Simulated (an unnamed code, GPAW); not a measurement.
# 1T-HfS2 bilayer, AB in an electric field, part 2 of 2

How does 1T-HfS2 bilayer, AB screen a perpendicular field?

GPAW 26.7.0 and the unnamed code; unnamed-code plane waves; layer without images along its normal, relaxation of atoms and in-plane cell, with D3(BJ) dispersion (the session's first sound run).

So far. Step 9 (Field on): The dipole is now 0.119 e Å, against -1.8e-4 in the run without a field.

### 10. Field on

The input, run.py:

```python
import json
import numpy as np
from ase import Atoms
from gpaw import GPAW, PW
from gpaw.external import ConstantElectricField

slab = Atoms(
    ['S', 'Hf', 'S', 'S', 'Hf', 'S'],
    positions=[
        [1.80748, 1.04355, 7.00000],
        [-0.00000, 0.00000, 8.45610],
        [0.00000, 2.08710, 9.90875],
        [-0.00000, -0.00000, 12.92510],
        [0.00000, 2.08710, 14.37775],
        [1.80748, 1.04355, 15.83385]],
    cell=[[3.61496, -0.0, 0.0], [-1.80748, 3.13065, 0.0], [0.0, 0.0, 22.8339]],
    pbc=[True, True, False])

slab.calc = GPAW(mode=PW(400), xc='PBE', kpts={'size': (9, 9, 1), 'gamma': True},
                 occupations={'name': 'fermi-dirac', 'width': 0.05}, nbands='140%',
                 convergence={'density': 1e-05}, maxiter=200,
                 poissonsolver={'dipolelayer': 'xy'},
                 external=ConstantElectricField(0.3, [0, 0, 1]),
                 symmetry={'tolerance': 1e-3}, txt='slab.txt')
result = {}
energy = slab.get_potential_energy()
fermi = slab.calc.get_fermi_level()
v = slab.calc.get_electrostatic_potential().mean((0, 1)) - fermi
n = slab.calc.get_pseudo_density().mean((0, 1))
L = slab.cell[2, 2]
z = np.arange(len(v)) * L / len(v)
low, high = slab.positions[:, 2].min(), slab.positions[:, 2].max()
below, above = np.interp([low - 4.8, high + 4.8], z, v)
slopes = [np.interp(x, z, np.gradient(v, z)) for x in (low - 4.8, high + 4.8)]
eps = np.array([[slab.calc.get_eigenvalues(k, s) for k in range(len(slab.calc.get_ibz_k_points()))]
                for s in range(slab.calc.get_number_of_spins())]) - fermi
top, bottom = eps[eps < 0].max(), eps[eps > 0].min()
dipole = slab.get_dipole_moment()[2]
print(f'energy {energy:.4f} eV, Fermi level {fermi:.4f} eV, dipole {dipole:.5f} e A')
print(f'potential 4.8 A off the faces, from the Fermi level: lower {below:.4f} eV, upper {above:.4f} eV')
print(f'slope of the potential there: lower {slopes[0]:.5f}, upper {slopes[1]:.5f} eV/A')
print(f'nearest levels on the mesh: {top:.4f} and {bottom:.4f} eV')
print('magnetic moment', round(slab.get_magnetic_moment(), 3))
result.update(energy=energy, fermi=fermi, dipole=dipole, below=below, above=above, slopes=slopes, edges=[top, bottom],
              z=z.tolist(), v=v.tolist(), n=n.tolist(), positions=slab.positions.tolist(),
              forces=slab.get_forces(apply_constraint=False).tolist(), moments=slab.get_magnetic_moments().tolist())
json.dump(result, open('result.json', 'w'))
```

Started as:

```
> OMP_NUM_THREADS=1 OPENBLAS_NUM_THREADS=2 python run.py
```

Table of electrostatic potential energy of an electron (without an applied field's), less the Fermi level, planar mean by z:

z (Å), electrostatic potential energy of an electron (without an applied field's), less the Fermi level, planar mean (eV) and a bar from the least value:
```
      0.0        5.8 ############################
      0.5        7.2 ##############################
      1.0        7.2 ##############################
      1.5        7.2 ##############################
      2.0        7.2 ##############################
      2.5        7.2 ##############################
      3.0        7.2 ##############################
      3.5        7.2 ##############################
      4.0        7.2 ##############################
      4.5        7.2 ##############################
      5.0        7.1 ##############################
      5.5        6.8 ##############################
      6.0        5.4 ############################
      6.5       -0.9 ####################
      7.0      -12.7 ######
      7.5       -5.8 ##############
      8.0       -9.9 #########
      8.5      -16.8 #
      9.0       -8.5 ###########
      9.5       -7.6 ############
     10.0      -12.5 ######
     10.5       -0.2 #####################
     11.0        4.4 ###########################
     11.5        5.1 ###########################
     12.0        3.4 #########################
     12.5       -4.1 ################
     13.0      -14.1 ####
     13.5       -7.0 #############
     14.0      -13.0 ######
     14.5      -17.7 
     15.0       -8.7 ###########
     15.5      -10.3 #########
     16.0      -12.3 ######
     16.5       -0.3 #####################
     17.0        3.4 #########################
     17.5        4.2 ##########################
     18.0        4.3 ###########################
     18.5        4.4 ###########################
     19.0        4.4 ###########################
     19.5        4.4 ###########################
     20.0        4.4 ###########################
     20.5        4.4 ###########################
     21.0        4.4 ###########################
     21.5        4.4 ###########################
     22.0        4.4 ###########################
     22.5        4.6 ###########################
```

The dipole is now 0.178 e Å, against -1.8e-4 in the run without a field.

### 11. The series

The members are put on one axis.

This step: induced dipole against applied field (GPAW 26.7.0).

The dipole along the normal by field:

| field (V/Å) | dipole along the normal (e·Å) |
| --- | --- |
| -0.200 | -0.119 |
| -0.100 | -0.0593 |
| -0.050 | -0.0296 |
| 0.000 | -1.8e-4 |
| 0.050 | 0.0296 |
| 0.100 | 0.0593 |
| 0.200 | 0.119 |
| 0.300 | 0.178 |

### 12. Outcome

```
work function, both faces (Fermi level placed in the gap by the smearing)        : 5.81 eV
ionisation energy from the upper face (highest filled level on the mesh)         : 6.33 eV
electron affinity from the upper face (lowest empty Kohn-Sham level on the mesh) : 5.25 eV
dipole along the normal                                                          : -1.8e-4 e Å, near the numerical noise
induced dipole per field                                                         : 0.593 e Å per V/Å
out-of-plane polarisability per area, α/(ε0 A)                                   : 9.48 Å
```

The field induces 0.593 e Å per V/Å, a polarisable thickness α/(ε0 A) of 9.48 Å beside 8.83 Å between the outermost nuclei. A perfect conductor would give the distance between its two image planes; a dielectric of thickness t gives t(1 - 1/ε). The levels nearest the Fermi level on the mesh lie 1.08 eV apart, so the slab is gapped there: the smearing puts the Fermi level inside the gap, and from either face the ionisation energy is the work function plus 0.52 eV. Both are Kohn-Sham levels on the mesh, and semilocal gaps are too small, so the affinity tends to come out too large and the ionisation energy too small. The induced dipole is linear in the field over this range. The layers' spacing was relaxed with a D3(BJ) dispersion term, which the later single points do not need. With elements this heavy, spin-orbit coupling can move band edges by tenths of an eV. The layer's cell and atoms come from the relaxation; spin-orbit coupling and temperature are left out.

[Logs are printed without paths, hosts, clocks, repeated set-up lines and the standing remarks that a program may print on its own settings, such as how far it seeks lower states.]

[Hosts, paths, dates, database ids (printed as entryN), source tags and the programs' standing remarks are cut or masked in the printed files.]
